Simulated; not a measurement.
**Lattice dynamics of SiS2 (model cell, started as fluorite)**

The cell of SiS2 (model cell, started as fluorite) is at rest. What are its phonons? After the zone centre comes a 4×4×4 q mesh on a 12×12×12 k mesh.

Calculated with an electronic-structure code; DFT PBEsol, scalar-relativistic, plane waves, PAW.

The structure was built from a prototype and need not be the compound's stable phase.

## 1. Set-up

Symmetry: Fm-3m, No. 225, cubic system. The conventional cell has a = 5.840 Å, b = 5.840 Å, c = 5.840 Å, α = 90.00°, β = 90.00°, γ = 90.00°. Si has 8 S at 2.53 Å nearest. Nearest to S lie 4 Si at 2.53 Å. Farther neighbours and most contacts between anions are not listed.

## 2. Modes at Γ

The cell comes from relaxations at this level that are not shown. The zone centre comes first: it holds the modes that light can see, as far as symmetry allows. No field response is asked, since the mesh shows no gap.

File input.yaml:

```yaml
crystal:
  lattice:
    - [0.0, 2.9201004363, 2.9201004363]
    - [2.9201004363, 0.0, 2.9201004363]
    - [2.9201004363, 2.9201004363, 0.0]
  atoms:
    - { symbol: Si, position: [0.0, 0.0, 0.0] }
    - { symbol: S, position: [0.25, 0.25, 0.25] }
    - { symbol: S, position: [0.75, 0.75, 0.75] }
kpoints:
  mp_grid: { grid: [12, 12, 12] }
hamiltonian:
  xc: pbesol
scf:
  occupations: { method: methfessel_paxton, width: 0.15 }
output:
  eigenvalues: true
phonons:
  method: dfpt
```

Run with:

```console
> dft run input.yaml --threads 4 --pin off --max-ram 7168MiB --backend cpu --events-out ev --progress --plain --runs-dir out
```

The runs that follow: response at finite wavevector; isotope substitution, element S, natural mass 32.06 amu; another isotope, element Si, natural mass 28.085 amu. Settings of the main run: cutoff 420 eV, 12×12×12 k-mesh, 4×4×4 q-mesh, Methfessel-Paxton occupations, smearing width 0.15 eV.

What does the calculation give for the highest optical mode at the zone centre, lowest optical zone-centre mode and lowest mode on the q mesh?

Modes are clearly imaginary (beyond 10i cm⁻¹) at 7 of the 8 irreducible wavevectors, most at q = (0, -0.5, -0.5) (370.1i cm⁻¹), so this structure is not a minimum of the energy. The optical modes at Γ span 101 to 216 cm⁻¹. The highest mode in this list at Γ, 216.5 cm⁻¹, is mostly motion of S (100 % of the kinetic energy).

- volume per atom: 16.6 Å³
- electronic character: no gap on this mesh
- highest optical mode at the zone centre (no LO-TO term): 216 cm⁻¹
- lowest optical zone-centre mode: 101 cm⁻¹
- lowest mode on the q mesh (acoustic modes at Γ apart): -370 cm⁻¹
- highest frequency on the path or at a solved wavevector: 223 cm⁻¹
- imaginary modes on the 4×4×4 q mesh: yes

With no gap, or one that is small against the smearing, the frequencies hang on the k mesh and the smearing, most of all near Kohn anomalies. The starting cell was built on a prototype and not taken from a measurement, so the phase need not exist. These are harmonic frequencies at zero temperature: anharmonic shifts, linewidths and thermal expansion are left out.

Wall times in the study that this comes from, which may hold more runs than are used here (DFPT phonons, PBEsol, SiS2, 3 atoms, k-mesh 12×12×12, cutoff 420 eV), all on 4 threads of AMD EPYC 9R45 (Zen 5), shared host:

| q-mesh | wall time |
| --- | --- |
| – | 2.9 s |
| 4×4×4 | 76 s |

[Logs are printed without paths, hosts, clocks, repeated set-up lines and the standing remarks that a program may print on its own settings, such as how far it seeks lower states.]

[Hosts, paths, dates, database ids (printed as entryN), source tags and the programs' standing remarks are cut or masked in the printed files.]
